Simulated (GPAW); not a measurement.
# 1 ML Cr on Mo(110), 2 substrate layers: cost and accuracy of the k mesh

Wanted: the cheapest choice of the k mesh that holds the magnetic results of 1 ML Cr on Mo(110), 2 substrate layers.

Calculated with GPAW 26.7.0; LDA; plane waves with GPAW's PAW setups, scalar-relativistic.

**1. Set-up**

The cell holds 3 atoms: 2 Mo and 1 Cr. Its edges and angles: a = 2.725 Å, b = 2.725 Å, c = 18.348 Å, α = 90.0°, β = 90.0°, γ = 109.5°. pseudomorphic film on the substrate's lattice, hard-sphere layer spacings, unrelaxed, 14 A of vacuum. Vacuum lies along c.

**2. Rung 1 (mesh 4×4×1), start ferro +**

The ladder starts at a coarse mesh; cost grows with the number of points.

order1.py

```python
import json
import numpy as np
from ase import Atoms
from ase.parallel import paropen, parprint
from gpaw import GPAW

atoms = Atoms(['Mo', 'Mo', 'Cr'],
    cell=[[1.573415, -2.225145, 0.0],
         [1.573415, 2.225145, 0.0],
         [0.0, 0.0, 18.348301]],
    scaled_positions=[[0.0, 0.0, 0.381507],
         [0.5, 0.5, 0.502779],
         [0.0, 0.0, 0.618493]],
    pbc=True,
    magmoms=[0.0, 0.0, 2.5])
atoms.calc = GPAW(mode={'name': 'pw', 'ecut': 550},
    xc='LDA',
    kpts={'size': (4, 4, 1), 'gamma': True},
    occupations={'name': 'fermi-dirac', 'width': 0.05},
    convergence={'density': 1e-05, 'energy': 1e-05},
    maxiter=200,
    symmetry={'tolerance': 1e-4},
    txt='order1.txt')
e = atoms.get_potential_energy(force_consistent=True)
res = {'free_energy': e, 'energy_sigma0': atoms.get_potential_energy(), 'fermi_energy': atoms.calc.get_fermi_level()}
res['moments'] = atoms.get_magnetic_moments().tolist()
res['total'] = atoms.get_magnetic_moment()
parprint('site moments (muB):', np.round(res['moments'], 3))
parprint(f"total moment: {res['total']:.3f} muB")
parprint(f'free energy: {e:.6f} eV')
atoms.calc.write('order1.gpw')
with paropen('results.json', 'w') as f:
    json.dump(res, f)
```

On the command line:

```bash
$ OMP_NUM_THREADS=1 mpirun -n 4 gpaw python order1.py > order1.log
```

Numbers of over 12 decimals in the logs are rounded to 6 here.

What it wrote:

```text
site moments (muB): [-0. -0.  0.]
total moment: 0.000 muB
free energy: -31.844317 eV

--- order1.txt ---
Input parameters:
  mode=PW(ecut=550),
  convergence={'density': 1e-05, 'energy': 1e-05},
  kpts=MonkhorstPack(size=(4, 4, 1), gamma=True),
  maxiter=200,
  occupations=Occupations(name='fermi-dirac', width=0.05),
  symmetry=Symmetry(tolerance=0.0001),
  xc=XC(name='LDA')

Diagonalizing LCAO Hamiltonian
Converting LCAO to pw mode

       Cr

           Mo

       Mo

Atoms  # Å, Bohr magnetons
|   | symbol |        x |        y |         z |    initial magnetic moments |
|---|--------|----------|----------|-----------|-----------------------------|
| 0 |     Mo | 0.000000 | 0.000000 |  7.000005 | ( 0.0000,  0.0000,  0.0000) |
| 1 |     Mo | 1.573415 | 0.000000 |  9.225140 | ( 0.0000,  0.0000,  0.0000) |
| 2 |     Cr | 0.000000 | 0.000000 | 11.348296 | ( 0.0000,  0.0000,  2.5000) |

Unit cell  # Å
| periodic |        x |         y |         z |   lengths |     angles |
|----------|----------|-----------|-----------|-----------|------------|
|      yes | 1.573415 | -2.225145 |  0.000000 |  2.725235 |  90.000000 |
|      yes | 1.573415 |  2.225145 |  0.000000 |  2.725235 |  90.000000 |
|      yes | 0.000000 |  0.000000 | 18.348301 | 18.348301 | 109.471225 |

Number of symmetries: 4

BZ-sampling:
  Number of BZ points: 16
  Number of IBZ points: 7

  Monkhorst-Pack size: [4, 4, 1]
  Monkhorst-Pack shift: [0.125, 0.125, 0.0]

Plane wave coefficients: 3767
Cutoff: 550.0 eV

Spin-components: 2 (collinear spins)
Bands:           26
Projectors:      18
Spin-degeneracy: 1
Datatype:        complex128

Parallelization:
  kpt:    4
  domain: 1
  band:   1

Density:
  Valence electrons: 34.0
  Components: 2
  Grid points: [ 15  15 100]
  Charge: 0.0  # |e|

Potential:
  Grid points: [ 15  15 100]

[... setups left out ...]
Reference energy: -248566.309437  # eV

eigensolver:
  PPCG
  Converge bands: occupied
  niter=2

density mixing:
  MSR1-Mixer
  Pratt-step length: 0.05
  Maximum mixing coefficient: 0.75
  Old densities: 10
  SVD Regularization: 0.005
  Good broyden scale: 1.0
  Trust region scale: 1.0
  Backstep threshold: 4.0
  History deletion threshold: 6.0
  Fourier metric: weight=20.0, sigma=0.015

occupation numbers:
  Fermi-Dirac:
    width: 0.0500  # eV

poisson solver:
  ecut: 4400.0  # eV

xc functional:
  name: None

convergence criteria:
- Maximum integral of absolute [dens]ity change: 1e-05 electrons / valence electron
- Maximum [total energy] change in last 3 cyles: 1e-05 eV / valence electron
- Maximum integral of absolute [eigenst]ate change: 4e-08 eV^2 / valence electron
maximum number of iterations: 200

SCF iterations
|iter     |      energy | eigst |  dens |  magmom |
|---------|-------------|-------|-------|---------|
|iter:   1|       0s |  -41.889348 | +0.41 |       |  +2.4909|
|iter:   2|       1s |  -62.697095 | +0.34 | -0.51 |  +2.4277|
|iter:   3|       1s |  -34.256270 | -0.33 | -0.39 |  +2.4204|
|iter:   4|       2s |  -34.724393 | -0.95 | -0.86 |  +2.4022|
|iter:   5|       3s |  -32.692624 | -1.25 | -0.74 |  +2.3173|
|iter:   6|       3s |  -32.773244 | -1.28 | -0.99 |  +2.1961|
|iter:   7|       4s |  -32.001126 | -1.01 | -0.96 |  +2.0414|
|iter:   8|       4s |  -31.833470 | -1.66 | -1.17 |  +1.9514|
|iter:   9|       5s |  -31.817614 | -1.73 | -1.23 |  +1.6715|
|iter:  10|       6s |  -31.735656 | -2.06 | -1.38 |  +1.5070|
[... 15 iterations left out ...]
|iter:  26|      15s |  -31.834435c| -5.78 | -4.07 |  -0.0000|
|iter:  27|      16s |  -31.834436c| -6.02 | -4.47 |  +0.0006|
|iter:  28|      16s |  -31.834436c| -6.29 | -4.61 |  +0.0005|
|iter:  29|      17s |  -31.834439c| -6.43 | -4.72 |  +0.0006|
|iter:  30|      17s |  -31.834439c| -6.60 | -4.85 |  +0.0002|
|iter:  31|      18s |  -31.834440c| -6.73 | -4.97 |  +0.0002|
|iter:  32|      18s |  -31.834440c| -6.94 | -5.10c|  +0.0002|
|iter:  33|      19s |  -31.834440c| -7.10 | -5.22c|  +0.0002|
|iter:  34|      19s |  -31.834440c| -7.24 | -5.13c|  +0.0001|
|iter:  35|      20s |  -31.834440c| -7.62c| -5.57c|  +0.0000|

Converged in 35 steps
Energy contributions relative to reference atoms: (reference = -248566.309437)

Energy contributions:
  Kinetic:         -59.786867
  Coulomb:          40.262772
  Zero:             -0.368619
  External:          0.000000
  Xc:              -11.931850
  Entropy:          -0.019754
  Spinorbit:         0.000000
  ----------------------------
  Free energy:     -31.844317
  Extrapolated:    -31.834440

dipole moment: (-19.529869, -0.000000, 0.012166)  # |e|*Ang

Total magnetic moment: (0.000000, 0.000000, 0.000019)

Local magnetic moments
|        x |        y |         z |
|----------|----------|-----------|
| 0.000000 | 0.000000 | -0.000004 |  # Mo   0
| 0.000000 | 0.000000 | -0.000023 |  # Mo   1
| 0.000000 | 0.000000 |  0.000085 |  # Cr   2

Fermi level: 1.118
Eigenvalues  # (at kpt = [0.000, 0.000, 0.000])
| band index |      eig [eV] | occ [0-1] |      eig [eV] | occ [0-1] |
|------------|---------------|-----------|---------------|-----------|
|          0 |       -60.027 |     1.000 |       -60.027 |     1.000 |
|        ... |               |           |               |           |
|         10 |        -3.208 |     1.000 |        -3.208 |     1.000 |
|         11 |        -1.741 |     1.000 |        -1.741 |     1.000 |
|         12 |        -0.605 |     1.000 |        -0.605 |     1.000 |
|         13 |        -0.220 |     1.000 |        -0.220 |     1.000 |
|         14 |         0.256 |     1.000 |         0.256 |     1.000 |
|         15 |         0.313 |     1.000 |         0.313 |     1.000 |
|         16 |         0.524 |     1.000 |         0.524 |     1.000 |
|         17 |         0.878 |     0.992 |         0.878 |     0.992 |
|         18 |         1.834 |     0.000 |         1.834 |     0.000 |
|         19 |         1.929 |     0.000 |         1.929 |     0.000 |
|         20 |         2.069 |     0.000 |         2.069 |     0.000 |
|         21 |         2.199 |     0.000 |         2.199 |     0.000 |
|         22 |         2.449 |     0.000 |         2.449 |     0.000 |
|         23 |         2.866 |     0.000 |         2.866 |     0.000 |
|         24 |         2.936 |     0.000 |         2.936 |     0.000 |
|         25 |         3.422 |     0.000 |         3.422 |     0.000 |

No gap
No difference between direct/indirect transitions
```

Elapsed: 25 s, on 4 MPI ranks of Intel Xeon Platinum 8259CL at 2.50GHz (Skylake/Cascade Lake), shared host; peak memory 0.85 GiB.

Spin moment in the augmentation sphere by atom:

```csv
atom,spin moment in the augmentation sphere (μB)
Mo1,0.0000
Mo2,0.0000
Cr3,0.0001
```

This step gave:

| Item | Value |
| --- | --- |
| final state | non-magnetic |

After 35 cycles the seed has died away: no moment is left.

**3. Rung 1 (mesh 4×2×1), start antiferro q=(0,1/2,0) +-**

The second start gives the energy difference between the two end states, the quantity that is followed up the ladder. Its q is in fractions of the reciprocal vectors of the first run's cell.

order2.py

```python
import json
import numpy as np
from ase import Atoms
from ase.parallel import paropen, parprint
from gpaw import GPAW

atoms = Atoms(['Mo', 'Mo', 'Mo', 'Mo', 'Cr', 'Cr'],
    cell=[[1.573415, -2.225145, 0.0],
         [3.14683, 4.45029, 0.0],
         [0.0, 0.0, 18.348301]],
    scaled_positions=[[0.0, 0.0, 0.381507],
         [0.0, 0.5, 0.381507],
         [0.5, 0.25, 0.502779],
         [0.5, 0.75, 0.502779],
         [0.0, 0.0, 0.618493],
         [0.0, 0.5, 0.618493]],
    pbc=True,
    magmoms=[0.0, 0.0, 0.0, 0.0, 2.5, -2.5])
atoms.calc = GPAW(mode={'name': 'pw', 'ecut': 550},
    xc='LDA',
    kpts={'size': (4, 2, 1), 'gamma': True},
    occupations={'name': 'fermi-dirac', 'width': 0.05},
    convergence={'density': 1e-05, 'energy': 1e-05},
    maxiter=200,
    symmetry={'tolerance': 1e-4},
    txt='order2.txt')
e = atoms.get_potential_energy(force_consistent=True)
res = {'free_energy': e, 'energy_sigma0': atoms.get_potential_energy(), 'fermi_energy': atoms.calc.get_fermi_level()}
res['moments'] = atoms.get_magnetic_moments().tolist()
res['total'] = atoms.get_magnetic_moment()
parprint('site moments (muB):', np.round(res['moments'], 3))
parprint(f"total moment: {res['total']:.3f} muB")
parprint(f'free energy: {e:.6f} eV')
atoms.calc.write('order2.gpw')
with paropen('results.json', 'w') as f:
    json.dump(res, f)
```

On the command line:

```bash
$ OMP_NUM_THREADS=1 mpirun -n 4 gpaw python order2.py > order2.log
```

What it wrote:

```text
site moments (muB): [-0.101  0.101  0.     0.     1.569 -1.569]
total moment: -0.000 muB
free energy: -63.752690 eV

--- order2.txt ---
Input parameters:
  mode=PW(ecut=550),
  convergence={'density': 1e-05, 'energy': 1e-05},
  kpts=MonkhorstPack(size=(4, 2, 1), gamma=True),
  maxiter=200,
  occupations=Occupations(name='fermi-dirac', width=0.05),
  symmetry=Symmetry(tolerance=0.0001),
  xc=XC(name='LDA')

Diagonalizing LCAO Hamiltonian
Converting LCAO to pw mode

             Cr
       Cr
                 Mo

           Mo
             Mo
       Mo

Atoms  # Å, Bohr magnetons
|   | symbol |        x |        y |         z |    initial magnetic moments |
|---|--------|----------|----------|-----------|-----------------------------|
| 0 |     Mo | 0.000000 | 0.000000 |  7.000005 | ( 0.0000,  0.0000,  0.0000) |
| 1 |     Mo | 1.573415 | 2.225145 |  7.000005 | ( 0.0000,  0.0000,  0.0000) |
| 2 |     Mo | 1.573415 | 0.000000 |  9.225140 | ( 0.0000,  0.0000,  0.0000) |
| 3 |     Mo | 3.146830 | 2.225145 |  9.225140 | ( 0.0000,  0.0000,  0.0000) |
| 4 |     Cr | 0.000000 | 0.000000 | 11.348296 | ( 0.0000,  0.0000,  2.5000) |
| 5 |     Cr | 1.573415 | 2.225145 | 11.348296 | ( 0.0000,  0.0000, -2.5000) |

Number of symmetries: 2

BZ-sampling:
  Number of BZ points: 8
  Number of IBZ points: 6

  Monkhorst-Pack size: [4, 2, 1]
  Monkhorst-Pack shift: [0.125, 0.25, 0.0]

Plane wave coefficients: 7534
Cutoff: 550.0 eV

Spin-components: 2 (collinear spins)
Bands:           45
Projectors:      36
Spin-degeneracy: 1
Datatype:        complex128

Parallelization:
  kpt:    4
  domain: 1
  band:   1

Density:
[...]
Converged in 42 steps
Energy contributions relative to reference atoms: (reference = -497132.618874)

Energy contributions:
  Kinetic:        -109.305371
  Coulomb:          72.360786
  Zero:             -0.760899
  External:          0.000000
  Xc:              -26.002783
  Entropy:          -0.044423
  Spinorbit:         0.000000
  ----------------------------
  Free energy:     -63.752690
  Extrapolated:    -63.730479

dipole moment: (-39.016201, 0.000031, 0.023340)  # |e|*Ang

Total magnetic moment: (0.000000, 0.000000, -0.000005)

Local magnetic moments
|        x |        y |         z |
|----------|----------|-----------|
| 0.000000 | 0.000000 | -0.100522 |  # Mo   0
| 0.000000 | 0.000000 |  0.100520 |  # Mo   1
| 0.000000 | 0.000000 |  0.000000 |  # Mo   2
| 0.000000 | 0.000000 |  0.000000 |  # Mo   3
| 0.000000 | 0.000000 |  1.568669 |  # Cr   4
| 0.000000 | 0.000000 | -1.568671 |  # Cr   5

Fermi level: 1.037
Eigenvalues  # (at kpt = [0.000, 0.000, 0.000])
| band index |      eig [eV] | occ [0-1] |      eig [eV] | occ [0-1] |
|------------|---------------|-----------|---------------|-----------|
|          0 |       -59.939 |     1.000 |       -59.939 |     1.000 |
|        ... |               |           |               |           |
|         25 |        -0.681 |     1.000 |        -0.681 |     1.000 |
|         26 |        -0.547 |     1.000 |        -0.547 |     1.000 |
|         27 |        -0.218 |     1.000 |        -0.218 |     1.000 |
|         28 |        -0.004 |     1.000 |        -0.004 |     1.000 |
[...]
|         38 |         2.392 |     0.000 |         2.392 |     0.000 |
|         39 |         2.537 |     0.000 |         2.537 |     0.000 |
|         40 |         2.565 |     0.000 |         2.565 |     0.000 |
|        ... |               |           |               |           |
|         44 |         3.010 |     0.000 |         3.010 |     0.000 |

No gap
No difference between direct/indirect transitions
```

Elapsed: 78 s, on 4 MPI ranks; peak memory 1.2 GiB; 5.2 min of CPU time.

Spin moment in the augmentation sphere by atom:

```csv
atom,spin moment in the augmentation sphere (μB)
Mo1,-0.10
Mo2,0.10
Mo3,0.00
Mo4,0.00
Cr5,1.57
Cr6,-1.57
```

Read from the output:

* magnetization: 0 μB
* final state: antiferromagnetic

This start lies -32.0 meV a seeded atom from the first; its largest moment is 1.57 μB.

**4. Rung 2 (mesh 6×6×1), start ferro +**

order1.py is the script of step 2 with these lines changed:

```diff
@@ -17,3 +17,3 @@
     xc='LDA',
-    kpts={'size': (4, 4, 1), 'gamma': True},
+    kpts={'size': (6, 6, 1), 'gamma': True},
     occupations={'name': 'fermi-dirac', 'width': 0.05},
```

On the command line:

```bash
$ OMP_NUM_THREADS=1 mpirun -n 4 gpaw python order1.py > order1.log
```

What it wrote:

```text
site moments (muB): [ 0.044 -0.053  0.526]
total moment: 0.605 muB
free energy: -31.893953 eV

--- order1.txt ---
Input parameters:
  mode=PW(ecut=550),
  convergence={'density': 1e-05, 'energy': 1e-05},
  kpts=MonkhorstPack(size=(6, 6, 1), gamma=True),
  maxiter=200,
  occupations=Occupations(name='fermi-dirac', width=0.05),
  symmetry=Symmetry(tolerance=0.0001),
  xc=XC(name='LDA')

Diagonalizing LCAO Hamiltonian
[...]
|         12 |        -0.729 |     1.000 |        -0.679 |     1.000 |
|         13 |        -0.274 |     1.000 |        -0.238 |     1.000 |
[...]
|         22 |         2.477 |     0.000 |         2.485 |     0.000 |
|         23 |         2.757 |     0.000 |         2.785 |     0.000 |
|         24 |         2.962 |     0.000 |         2.950 |     0.000 |
|         25 |         3.332 |     0.000 |         3.352 |     0.000 |

No gap
No difference between direct/indirect transitions

[key lines of the parts left out:]
Free energy:     -31.893953
Converged in 36 steps
dipole moment: (-19.520589, -0.000000, 0.016534)  # |e|*Ang
Fermi level: 1.043
```

The job ended after 38 s (4 MPI ranks; peak memory 0.87 GiB; 2.5 min of CPU time).

Read from the output:

```yaml
magnetization: 0.6054 μB
final_state: ferromagnetic
largest_moment: 0.5261 μB
```

The largest moment moves by +0.53 μB from rung 1, at 1.5 times its CPU time.

**5. Rung 2 (mesh 6×3×1), start antiferro q=(0,1/2,0) +-**

order2.py is the script of step 3 with these lines changed:

```diff
@@ -20,3 +20,3 @@
     xc='LDA',
-    kpts={'size': (4, 2, 1), 'gamma': True},
+    kpts={'size': (6, 3, 1), 'gamma': True},
     occupations={'name': 'fermi-dirac', 'width': 0.05},
```

On the command line:

```bash
$ OMP_NUM_THREADS=1 mpirun -n 4 gpaw python order2.py > order2.log
```

What it wrote:

```text
site moments (muB): [-0.087  0.087 -0.    -0.     2.326 -2.326]
total moment: 0.000 muB
free energy: -64.014509 eV

--- order2.txt ---
Input parameters:
  mode=PW(ecut=550),
  convergence={'density': 1e-05, 'energy': 1e-05},
  kpts=MonkhorstPack(size=(6, 3, 1), gamma=True),
  maxiter=200,
  occupations=Occupations(name='fermi-dirac', width=0.05),
  symmetry=Symmetry(tolerance=0.0001),
  xc=XC(name='LDA')

[...]
|         29 |         0.458 |     1.000 |         0.458 |     1.000 |
[...]
|         39 |         2.673 |     0.000 |         2.673 |     0.000 |
|         40 |         2.846 |     0.000 |         2.846 |     0.000 |
|         41 |         2.901 |     0.000 |         2.901 |     0.000 |
|        ... |               |           |               |           |
|         44 |         3.092 |     0.000 |         3.092 |     0.000 |

No gap
No difference between direct/indirect transitions

[key lines of the parts left out:]
Free energy:     -64.014509
Converged in 41 steps
dipole moment: (-38.931659, 0.000029, 0.056498)  # |e|*Ang
Fermi level: 1.147
```

Wall time 1.9 min (4 MPI ranks); peak memory 1.2 GiB; 7.7 min of CPU time.

Read from the output:

```yaml
magnetization: 0 μB
final_state: antiferromagnetic
largest_moment: 2.326 μB
```

This start lies -113.3 meV a seeded atom from the first, a change of -81.3 meV since rung 1; its largest moment is 2.33 μB.

**6. Rung 3 (mesh 8×8×1), start ferro +**

order1.py is the script of step 4 with these lines changed:

```diff
@@ -17,3 +17,3 @@
     xc='LDA',
-    kpts={'size': (6, 6, 1), 'gamma': True},
+    kpts={'size': (8, 8, 1), 'gamma': True},
     occupations={'name': 'fermi-dirac', 'width': 0.05},
```

On the command line:

```bash
$ OMP_NUM_THREADS=1 mpirun -n 4 gpaw python order1.py > order1.log
```

What it wrote:

```text
site moments (muB): [-0. -0.  0.]
total moment: -0.000 muB
free energy: -31.881865 eV

--- order1.txt ---
Input parameters:
  mode=PW(ecut=550),
  convergence={'density': 1e-05, 'energy': 1e-05},
  kpts=MonkhorstPack(size=(8, 8, 1), gamma=True),
  maxiter=200,
  occupations=Occupations(name='fermi-dirac', width=0.05),
  symmetry=Symmetry(tolerance=0.0001),
  xc=XC(name='LDA')

Diagonalizing LCAO Hamiltonian
[...]
|         12 |        -0.719 |     1.000 |        -0.719 |     1.000 |
|         13 |        -0.257 |     1.000 |        -0.257 |     1.000 |
[...]
|         22 |         2.466 |     0.000 |         2.466 |     0.000 |
|         23 |         2.736 |     0.000 |         2.736 |     0.000 |
|         24 |         2.947 |     0.000 |         2.947 |     0.000 |
|         25 |         3.347 |     0.000 |         3.347 |     0.000 |

No gap
No difference between direct/indirect transitions

[key lines of the parts left out:]
Free energy:     -31.881865
Converged in 40 steps
dipole moment: (-19.521669, -0.000000, 0.011617)  # |e|*Ang
Fermi level: 1.057
```

It took 57 s on 4 MPI ranks; peak memory 0.9 GiB.

Read from the output:

```
final state : non-magnetic
```

After 40 cycles the seed has died away: no moment is left.

**7. Rung 3 (mesh 8×4×1), start antiferro q=(0,1/2,0) +-**

order2.py is the script of step 5 with these lines changed:

```diff
@@ -20,3 +20,3 @@
     xc='LDA',
-    kpts={'size': (6, 3, 1), 'gamma': True},
+    kpts={'size': (8, 4, 1), 'gamma': True},
     occupations={'name': 'fermi-dirac', 'width': 0.05},
```

On the command line:

```bash
$ OMP_NUM_THREADS=1 mpirun -n 4 gpaw python order2.py > order2.log
```

What it wrote:

```text
site moments (muB): [-0.093  0.093 -0.    -0.     2.159 -2.159]
total moment: 0.000 muB
free energy: -63.935924 eV

--- order2.txt ---
Input parameters:
  mode=PW(ecut=550),
  convergence={'density': 1e-05, 'energy': 1e-05},
  kpts=MonkhorstPack(size=(8, 4, 1), gamma=True),
  maxiter=200,
  occupations=Occupations(name='fermi-dirac', width=0.05),
  symmetry=Symmetry(tolerance=0.0001),
  xc=XC(name='LDA')

[...]
|         29 |         0.464 |     1.000 |         0.464 |     1.000 |
[...]
|         39 |         2.664 |     0.000 |         2.664 |     0.000 |
|         40 |         2.807 |     0.000 |         2.807 |     0.000 |
|         41 |         2.877 |     0.000 |         2.877 |     0.000 |
|        ... |               |           |               |           |
|         44 |         3.093 |     0.000 |         3.093 |     0.000 |

No gap
No difference between direct/indirect transitions

[key lines of the parts left out:]
Free energy:     -63.935924
Converged in 42 steps
dipole moment: (-38.945307, 0.000023, 0.042513)  # |e|*Ang
Fermi level: 1.180
```

Elapsed: 3.2 min, on 4 MPI ranks; peak memory 1.4 GiB; 13 min of CPU time.

This step gave:

```yaml
magnetization: 0 μB
final_state: antiferromagnetic
largest_moment: 2.159 μB
```

This start lies -86.1 meV a seeded atom from the first, a change of +27.2 meV since rung 2; its largest moment is 2.16 μB.

(Continued in part 2 of 2.)

[Logs and program files are shortened in this print: banners, set-up blocks, solver, clock and traceback lines can be left out without a mark of their own.]

[Logs are printed without paths, hosts, clocks, repeated set-up lines and the standing remarks that a program may print on its own settings, such as how far it seeks lower states.]

[Hosts, paths, dates, database ids (printed as entryN), source tags and the programs' standing remarks are cut or masked in the printed files.]

[Where a cell is said to come from a database of computed structures, the database is the Materials Project.]
